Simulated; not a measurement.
# I(V) of Au(100) / 5 layers MgO / Au(100), part 2 of 2

How much leaks through the barrier in Au(100) / 5 layers MgO / Au(100)?

unnamed code; plane-wave DFT, PBE+D3(BJ), PAW files; relaxation of a short slab with its lowest layers held; PAW set soft_1 (the session's first sound run).

So far. Step 2 (Relaxation of a short slab): The largest force component on a free atom ends at 0.024 eV/Å, under the tolerance of 0.03, after 7 steps.

## 3. Current against voltage

Bulk layers are now laid under and over the relaxed middle, so that the leads repeat exactly. The density is solved on a 7×7 mesh with one point along the slab's normal, since vacuum closes the cell; the transmission takes a finer 18×18 mesh, because tunnelling weighs small parts of the zone. The current is taken at 300 K, and the energy step of 0.036 eV resolves that Fermi function; the density is filled with the wider smearing of 0.1 eV, which the coarser mesh needs. The outer part of each lead acts as a reservoir.

This step: plane-wave DFT, PBE, PAW files; density and current solved under bias between two reservoirs (Landauer), middle relaxed in a short slab, bulk layers laid on; PAW set soft_1.

System of this step: Au(100) / 5 layers MgO / Au(100). The cell holds 35 atoms: 25 Au, 5 O and 5 Mg. Cell: a = 2.884 Å, b = 2.884 Å, c = 74.789 Å, α = 90.0°, β = 90.0°, γ = 90.0°. It derives from MgO and Au. Regions: left lead, 13 atoms (13 Au); barrier, 10 atoms (5 O and 5 Mg); right lead, 12 atoms (12 Au). Vacuum lies along c.

Input file input.yaml:

```yaml
crystal:
  lattice:
    - [2.8837582304, 0.0, 0.0]
    - [0.0, 2.8837582304, 0.0]
    - [0.0, 0.0, 74.789461005]
  atoms:
    - { symbol: Au, position: [0.0, 0.0, 0.093596075] }
    - { symbol: Au, position: [0.5, 0.5, 0.1208609459] }
    - { symbol: Au, position: [0.0, 0.0, 0.1481258168] }
    - { symbol: Au, position: [0.5, 0.5, 0.1753906877] }
    - { symbol: Au, position: [0.0, 0.0, 0.2026555586] }
    - { symbol: Au, position: [0.5, 0.5, 0.2299204295] }
    - { symbol: Au, position: [0.0, 0.0, 0.2571853005] }
    - { symbol: Au, position: [0.5, 0.5, 0.2844501714] }
    - { symbol: Au, position: [0.0, 0.0, 0.3117150423] }
    - { symbol: Au, position: [0.5, 0.5, 0.3389799132] }
    - { symbol: Au, position: [0.0, 0.0, 0.3662447841] }
    - { symbol: Au, position: [0.5, 0.5, 0.3940339748] }
    - { symbol: Au, position: [0.0, 0.0, 0.4215878704] }
    - { symbol: O, position: [0.0, 0.0, 0.4567770711] }
    - { symbol: Mg, position: [0.5, 0.5, 0.4559984019] }
    - { symbol: O, position: [0.5, 0.5, 0.4852566173] }
    - { symbol: Mg, position: [0.0, 0.0, 0.4853104073] }
    - { symbol: O, position: [0.0, 0.0, 0.5140004042] }
    - { symbol: Mg, position: [0.5, 0.5, 0.5139687969] }
    - { symbol: O, position: [0.5, 0.5, 0.5427499909] }
    - { symbol: Mg, position: [0.0, 0.0, 0.542622188] }
    - { symbol: O, position: [0.0, 0.0, 0.5712157193] }
    - { symbol: Mg, position: [0.5, 0.5, 0.5719264837] }
    - { symbol: Au, position: [0.0, 0.0, 0.6062346772] }
    - { symbol: Au, position: [0.5, 0.5, 0.6337552159] }
    - { symbol: Au, position: [0.0, 0.0, 0.6610200868] }
    - { symbol: Au, position: [0.5, 0.5, 0.6882849577] }
    - { symbol: Au, position: [0.0, 0.0, 0.7155498286] }
    - { symbol: Au, position: [0.5, 0.5, 0.7428146995] }
    - { symbol: Au, position: [0.0, 0.0, 0.7700795705] }
    - { symbol: Au, position: [0.5, 0.5, 0.7973444414] }
    - { symbol: Au, position: [0.0, 0.0, 0.8246093123] }
    - { symbol: Au, position: [0.5, 0.5, 0.8518741832] }
    - { symbol: Au, position: [0.0, 0.0, 0.8791390541] }
    - { symbol: Au, position: [0.5, 0.5, 0.906403925] }
kpoints:
  mp_grid: { grid: [7, 7, 1] }
hamiltonian:
  xc: pbe
  pseudopotentials: { kind: paw, paw: { folder: soft_1 } }
scf:
  occupations: { method: fermi_dirac, width: 0.1 }
  max_iter: 80
output:
  current_voltage:
    leads: [[4, 6], [29, 31]]
    bias: [0.25, 0.5, 1.0]
    kmesh: [18, 18]
    de: 0.036
    electrode_ends: [12, 23]
  write_potential: true
  write_density: true
  volumetric_format: npy
  elf: true
```

On the command line:

```
$ dft run input.yaml --threads 8 --pin off --max-ram 15360MiB --backend cpu --events-out ev --progress --plain --runs-dir out
```

Numbers of over 12 decimals in the logs are rounded to 6 here.

Output:

```text
[...]
Crystal: 35 atoms, lattice volume = 621.954 Å³
Basis set: ecut = 420 eV, 12093 PW (Γ)
Bands: 333, of which v1, the nominal top of the filled ones, is band 278 counted from 1 (277 counted from 0)
Symmetry: 8 space group operations
[...]
k-points: 10 of 49
[...]
SCF iter   1: F=—  HF=-341265.409268 eV  |F-HF|=—  |Δ(HF+E_count)|=         —  Δρ=9.22e-2  dr2=1.57e2  ethr=3.10e-3  ⟨swp⟩=6.5  Hψ=13135  notcnv=0  defer=133
[...]
SCF iter  11: F=-341248.262838 eV  HF=-341248.262838 eV  |F-HF|=4.07e-8  |Δ(HF+E_count)|=   4.35e-8  Δρ=4.07e-6  dr2=8.25e-8  ethr=1.80e-11  ⟨swp⟩=15.4  Hψ=20817  notcnv=0
SCF 1 converged in 11 iterations: F = -341248.262838 eV  dr2 = 8.25e-8
[...]
bias +0 V, iteration  1: dr2 1.23e-1 eV, mean Fermi level 14.7006 eV
bias +0 V, iteration  2: dr2 9.48e-3 eV, mean Fermi level 14.6965 eV
bias +0 V, iteration  3: dr2 3.60e-4 eV, mean Fermi level 14.6979 eV
bias +0 V, iteration  4: dr2 6.81e-5 eV, mean Fermi level 14.6985 eV
bias +0 V, iteration  5: dr2 1.32e-5 eV, mean Fermi level 14.6985 eV
bias +0 V, iteration  6: dr2 2.00e-6 eV, mean Fermi level 14.6985 eV
bias +0 V, iteration  7: dr2 8.28e-8 eV, mean Fermi level 14.6985 eV
bias +0.25 V, iteration  1: dr2 1.52e1 eV, mean Fermi level 14.7014 eV
bias +0.25 V, iteration  2: dr2 3.94e0 eV, mean Fermi level 14.6978 eV
bias +0.25 V, iteration  3: dr2 1.59e-1 eV, mean Fermi level 14.6946 eV
bias +0.25 V, iteration  4: dr2 1.94e-3 eV, mean Fermi level 14.6950 eV
bias +0.25 V, iteration  5: dr2 4.83e-5 eV, mean Fermi level 14.6950 eV
bias +0.25 V, iteration  6: dr2 3.68e-6 eV, mean Fermi level 14.6952 eV
bias +0.25 V, iteration  7: dr2 1.72e-6 eV, mean Fermi level 14.6952 eV
bias +0.25 V, iteration  8: dr2 6.94e-8 eV, mean Fermi level 14.6952 eV
bias +0.5 V, iteration  1: dr2 6.78e-5 eV, mean Fermi level 14.6933 eV
bias +0.5 V, iteration  2: dr2 1.27e-5 eV, mean Fermi level 14.6926 eV
bias +0.5 V, iteration  3: dr2 1.46e-5 eV, mean Fermi level 14.6923 eV
bias +0.5 V, iteration  4: dr2 1.04e-5 eV, mean Fermi level 14.6922 eV
bias +0.5 V, iteration  5: dr2 3.11e-6 eV, mean Fermi level 14.6921 eV
bias +0.5 V, iteration  6: dr2 1.33e-6 eV, mean Fermi level 14.6921 eV
bias +0.5 V, iteration  7: dr2 9.10e-8 eV, mean Fermi level 14.6920 eV
bias +1 V, iteration  1: dr2 9.19e-4 eV, mean Fermi level 14.6890 eV
bias +1 V, iteration  2: dr2 4.94e-5 eV, mean Fermi level 14.6876 eV
bias +1 V, iteration  3: dr2 9.19e-5 eV, mean Fermi level 14.6865 eV
bias +1 V, iteration  4: dr2 5.73e-5 eV, mean Fermi level 14.6861 eV
bias +1 V, iteration  5: dr2 2.86e-5 eV, mean Fermi level 14.6859 eV
bias +1 V, iteration  6: dr2 2.28e-5 eV, mean Fermi level 14.6859 eV
bias +1 V, iteration  7: dr2 3.13e-6 eV, mean Fermi level 14.6857 eV
bias +1 V, iteration  8: dr2 7.94e-7 eV, mean Fermi level 14.6857 eV
bias +1 V, iteration  9: dr2 7.79e-8 eV, mean Fermi level 14.6857 eV
transmission: 298 of 2915 steps passed
transmission: 583 of 2915 steps passed
[...]
transmission: 3080 of 3080 steps passed
[...]
SCF converged after 11 iterations
Free energy (F): -341248.262838 eV
[...]
Internal energy: -341248.063174 eV  (E = F + TS)
E sigma→0 (E₀):  -341248.163006 eV
Entropy (-TS):   -0.199664 eV (-5.705 meV/atom)
Fermi energy:    14.686158 eV
[...]
--- Band table (eV; the first three rows and the last of 10) ---
  k-point 0: bands = [... 274 lower, 12.9382, 12.9431, 12.9471, 12.9471, 12.9671, 12.9671, 13.0480, 13.0480, ... 51 higher]
  k-point 1: bands = [... 274 lower, 12.8779, 12.8891, 12.9259, 12.9338, 13.0305, 13.0361, 13.1546, 13.3743, ... 51 higher]
  k-point 2: bands = [... 274 lower, 12.8133, 12.9273, 12.9326, 13.0075, 13.3690, 13.7101, 14.2259, 14.5690, ... 51 higher]
  k-point 9: bands = [... 274 lower, 16.8027, 17.0888, 17.2732, 17.3101, 17.3396, 17.6503, 17.8728, 17.9301, ... 51 higher]
--- Current–voltage curve ---
  leads      : [4, 6] from 7.00 to 27.39 and [29, 31] from 47.40 to 67.79 Å, reservoirs outside 19.98 and 54.81
  electrodes : end at 31.53 and 45.34 Å
  density    : 372 bands, filled at a thermal energy of 1.000e-1 eV; current at 300 K
  bias (V)   current (A)   every other point   every other energy   edges, levels   drop (V)   electrons moved   misfit (meV)   iterations
        +0      0.0000e0            0.0000e0             0.0000e0        0.0000e0     +0.000            0.00e0           70.1   7
     +0.25     3.8063e-9           3.7197e-9            3.8063e-9      6.0991e-12     +0.248           8.05e-4           69.2   8
      +0.5     7.7449e-9           7.5497e-9            7.7451e-9      6.8582e-15     +0.497           1.64e-3           68.3   7
        +1     1.6562e-8           1.5382e-8            1.6563e-8      1.3267e-14     +0.994           3.33e-3           66.8   9
  At 0 V the conductance is 1.5177e-8 S, 1.8251e11 S/m².
```

It took 9.2 min on 8 threads of Arm Neoverse V2, shared host; peak memory 8.8 GiB; 64 min of CPU time.

Reading the cycles: dr2 is the Hartree energy of the density residual (eV), the measure of convergence; HF is the Harris–Foulkes estimate of the energy, which meets the free energy F at convergence.

This run has no spin polarisation although its electron count is odd.

Numbers from this step:

| Property | Result |
| --- | --- |
| free energy | -341248.2628 eV |
| energy at zero smearing | -341248.1630 eV |
| Fermi energy | 14.69 eV |
| conductance at 0 V | 1.83e11 S/m² |
| conductance at 0 V per cell | 1.96e-4 G₀ |
| current at 0.25 V | 3.81e-9 A |
| voltage drop at 0.25 V | 0.2484 V |
| current at 0.5 V | 7.74e-9 A |
| voltage drop at 0.5 V | 0.4967 V |
| current at 1 V | 1.66e-8 A |
| voltage drop at 1 V | 0.9937 V |
| cell area | 8.316 Å² |
| I/V at the lowest positive bias, per cell | 1.97e-4 G₀ |

Cell area 8.316 Å². Table of current through one cell, I by bias:

| bias (V) | current through one cell, I (nA) |
| --- | --- |
| 0.000 | 0 |
| 0.250 | 3.81 |
| 0.500 | 7.74 |
| 1.000 | 16.6 |

Curves for up to five of the biases; the window between the two Fermi levels is ±V/2. The transmission per spin, zone mean by energy, zero at the mean Fermi level; read off at these points:

| energy (eV) | 0 V | 0.25 V | 0.5 V | 1 V |
| --- | --- | --- | --- | --- |
| -0.792 | - | - | - | 3.7e-4 |
| -0.720 | - | - | - | 3.4e-4 |
| -0.648 | - | - | - | 3.2e-4 |
| -0.612 | - | - | - | 3.1e-4 |
| -0.540 | - | - | 2.8e-4 | 2.9e-4 |
| -0.468 | - | - | 2.6e-4 | 2.7e-4 |
| -0.396 | - | 2.5e-4 | 2.5e-4 | 2.5e-4 |
| -0.360 | - | 2.4e-4 | 2.4e-4 | 2.5e-4 |
| -0.288 | 2.3e-4 | 2.3e-4 | 2.3e-4 | 2.4e-4 |
| -0.216 | 2.2e-4 | 2.2e-4 | 2.2e-4 | 2.2e-4 |
| -0.144 | 2.1e-4 | 2.1e-4 | 2.1e-4 | 2.2e-4 |
| -0.108 | 2.0e-4 | 2.0e-4 | 2.1e-4 | 2.1e-4 |
| -0.036 | 2.0e-4 | 2.0e-4 | 2.0e-4 | 2.1e-4 |
| 0.000 | 2.0e-4 | 2.0e-4 | 2.0e-4 | 2.0e-4 |
| 0.036 | 1.9e-4 | 1.9e-4 | 1.9e-4 | 2.0e-4 |
| 0.108 | 1.9e-4 | 1.9e-4 | 1.9e-4 | 2.0e-4 |
| 0.144 | 1.9e-4 | 1.9e-4 | 1.9e-4 | 2.0e-4 |
| 0.216 | 1.9e-4 | 1.9e-4 | 1.9e-4 | 1.9e-4 |
| 0.288 | 1.9e-4 | 1.9e-4 | 1.9e-4 | 1.9e-4 |
| 0.360 | - | 1.9e-4 | 1.9e-4 | 1.9e-4 |
| 0.396 | - | 1.9e-4 | 1.9e-4 | 1.9e-4 |
| 0.468 | - | - | 1.9e-4 | 1.8e-4 |
| 0.540 | - | - | 2.0e-4 | 1.8e-4 |
| 0.612 | - | - | - | 1.9e-4 |
| 0.648 | - | - | - | 1.9e-4 |
| 0.720 | - | - | - | 1.9e-4 |
| 0.792 | - | - | - | 1.2e-4 |

Open channels of the leads at 0 V, zone mean against energy, zero at the Fermi level:

| energy (eV) | channels left | channels right |
| --- | --- | --- |
| -0.288 | 0.892 | 0.880 |
| -0.252 | 0.892 | 0.892 |
| -0.216 | 0.892 | 0.904 |
| -0.180 | 0.904 | 0.904 |
| -0.144 | 0.917 | 0.917 |
| -0.108 | 0.929 | 0.929 |
| -0.072 | 0.929 | 0.929 |
| -0.036 | 0.929 | 0.929 |
| 0.000 | 0.941 | 0.941 |
| 0.036 | 0.966 | 0.966 |
| 0.072 | 0.966 | 0.966 |
| 0.108 | 0.966 | 0.941 |
| 0.144 | 0.966 | 0.966 |
| 0.180 | 0.978 | 0.978 |
| 0.216 | 0.991 | 0.991 |
| 0.252 | 0.978 | 0.966 |
| 0.288 | 0.966 | 0.966 |

Hartree potential energy less that at 0 V, planar mean against z:

| z (Å) | 0.25 V (eV) | 0.5 V (eV) | 1 V (eV) |
| --- | --- | --- | --- |
| 0 | -0.0057 | -0.0110 | -0.0207 |
| 2 | 0.0399 | 0.0802 | 0.161 |
| 4 | 0.0853 | 0.171 | 0.343 |
| 6 | 0.120 | 0.240 | 0.481 |
| 8 | 0.121 | 0.242 | 0.484 |
| 10 | 0.122 | 0.243 | 0.486 |
| 12 | 0.122 | 0.243 | 0.487 |
| 14 | 0.122 | 0.243 | 0.487 |
| 16 | 0.121 | 0.243 | 0.486 |
| 18 | 0.121 | 0.242 | 0.485 |
| 20 | 0.121 | 0.243 | 0.485 |
| 22 | 0.122 | 0.244 | 0.487 |
| 24 | 0.122 | 0.244 | 0.487 |
| 26 | 0.122 | 0.244 | 0.487 |
| 28 | 0.122 | 0.243 | 0.487 |
| 30 | 0.120 | 0.241 | 0.482 |
| 32 | 0.120 | 0.240 | 0.480 |
| 34 | 0.0964 | 0.193 | 0.384 |
| 36 | 0.0546 | 0.108 | 0.215 |
| 38 | 0.00510 | 0.00911 | 0.0159 |
| 40 | -0.0448 | -0.0905 | -0.183 |
| 42 | -0.0902 | -0.181 | -0.362 |
| 44 | -0.118 | -0.235 | -0.470 |
| 46 | -0.126 | -0.253 | -0.505 |
| 48 | -0.128 | -0.256 | -0.511 |
| 50 | -0.128 | -0.256 | -0.512 |
| 52 | -0.128 | -0.256 | -0.511 |
| 54 | -0.127 | -0.254 | -0.509 |
| 56 | -0.126 | -0.253 | -0.505 |
| 58 | -0.127 | -0.253 | -0.507 |
| 60 | -0.128 | -0.256 | -0.512 |
| 62 | -0.129 | -0.259 | -0.517 |
| 64 | -0.128 | -0.257 | -0.514 |
| 66 | -0.127 | -0.255 | -0.510 |
| 68 | -0.128 | -0.255 | -0.510 |
| 70 | -0.112 | -0.222 | -0.445 |
| 72 | -0.0690 | -0.138 | -0.274 |
| 74 | -0.0237 | -0.0469 | -0.0925 |

Electrostatic potential energy in the ca plane at fractional y = 0.000, with atoms of Au and O and Mg within 0.2 Å of it. With pseudopotentials it is smooth inside the atoms' cores, unlike the true potential.

Ten even steps from '0' (-50 eV) to '9' (17 eV), each cell a mean:
```
97322369999985222589953479710169843489600179
98633589999997434799987799864689987899864689
99877899999999878999999999998999999999998999
99999999999999999999999999999999999999999999
99988999999999989999999999999999999999999999
99755799999998656899998999987899998999977899
98422379999995323699974589831379964699721389
97322269999984222489942379600059832489500069
```
Columns run along c (16.0 Å, from fractional 0.35 to 0.56 of the cell; values clipped at the 3rd and 97th percentile), rows up along a (2.9 Å). Atoms in or near the plane, at fractional coordinates: Au at (0.37, 0.00), Au at (0.42, 0.00), O at (0.46, 0.00), Mg at (0.49, 0.00), O at (0.51, 0.00), Mg at (0.54, 0.00).

Valence density in the ca plane at fractional y = 0.000, with atoms of Au and O and Mg within 0.2 Å of it. It is the smooth field of the valence electrons, not physical close to the nuclei.

Values in e/Å³, 5 rows by 16 columns, each cell a mean:
```
 7  0  4  1  7  1  3  1  1  8  1  0  1  8  1  0
 0  0  0  0  0  0  0  0  0  1  0  0  0  1  0  0
 0  0  0  0  0  0  0  0  0  0  0  0  0  0  0  0
 1  0  1  0  0  0  1  0  1  3  0  0  0  3  1  0
13  1  5  1 12  2  4  2  2 10  1  0  1 10  2  0
```
Columns run along c (16.0 Å, from fractional 0.48 to 0.70 of the cell), rows up along a (2.9 Å). Atoms in or near the plane, at fractional coordinates: Mg at (0.49, 0.00), O at (0.51, 0.00), Mg at (0.54, 0.00), O at (0.57, 0.00), Au at (0.61, 0.00), Au at (0.66, 0.00).

ELF in the ca plane at fractional y = 0.000, with atoms of Au and O and Mg within 0.2 Å of it. It is the smooth field of the valence electrons, not physical close to the nuclei.

Ten even steps from '0' (0.04) to '9' (0.81), each cell a mean:
```
24678642111235786521797895032313997993132304
23455532111124555421599983012102799972012103
22233322111122333311256631000000356530000000
22222222222112222210011100000000011100000000
22222222222112233210123310000000133310000000
22345422111123454321489862000001589851000001
23566542111135676521699994023203899983033204
24689642101235797521794795131213984893121315
```
Columns run along c (16.0 Å, from fractional 0.35 to 0.56 of the cell), rows up along a (2.9 Å). Atoms in or near the plane, at fractional coordinates: Au at (0.37, 0.00), Au at (0.42, 0.00), O at (0.46, 0.00), Mg at (0.49, 0.00), O at (0.51, 0.00), Mg at (0.54, 0.00).

The biased cycles converged, and the potential of a lead differs from one period to the next by at most 70 meV, more than the few hundredths of an eV wanted.

By hand: at 1 V the transmission averages 2.1e-4 per spin between −V/2 and V/2, so I ≈ G0 T V = 7.748×10⁻⁵ S × 2.1e-4 × 1 V = 1.7e-8 A, against 1.7e-8 A from the program's sum.

## 4. Slope of the curve

This step: plane-wave DFT, PBE, PAW files; density and current solved under bias between two reservoirs (Landauer), differences of the sweep; PAW set soft_1.

dI/dV by differences against bias:

| bias (V) | dI/dV by differences (G0 a cell) |
| --- | --- |
| 0.125 | 2.0e-4 |
| 0.375 | 2.0e-4 |
| 0.750 | 2.3e-4 |

## 5. What came out

- conductance at 0 V: 1.8e11 S/m²
- current density at 0.25 V: 4.58e10 A/m²
- current density at 0.5 V: 9.31e10 A/m²
- current density at 1 V: 1.99e11 A/m²
- voltage drop at 1 V: 0.994 V

**Reading.** The junction passes 2.0e11 A/m² at 1 V and has a conductance of 1.8e11 S/m² at 0 V. With 2.0e-4 G0 per surface cell the junction is in the tunnelling regime. 99.4 % of the bias falls between the cuts in the two leads at 1 V, the rest at the reservoirs. I/V changes by a factor of 1.1 from 0.25 to 1 V: the curve is close to ohmic. The leads' potential fails to repeat by up to 70 meV, more than the few hundredths of an eV wanted. On every other k-point the current differs by up to 7.1 % (at 1 V), a sign, though no proof, that the mesh serves. A semilocal functional makes the barrier's gap too small, which is expected to leave the current too high. Spin-orbit coupling is left out, which matters for Au. The MgO is strained by -3.2 % in plane.

[Logs are printed without paths, hosts, clocks, repeated set-up lines and the standing remarks that a program may print on its own settings, such as how far it seeks lower states.]

[Hosts, paths, dates, database ids (printed as entryN), source tags and the programs' standing remarks are cut or masked in the printed files.]
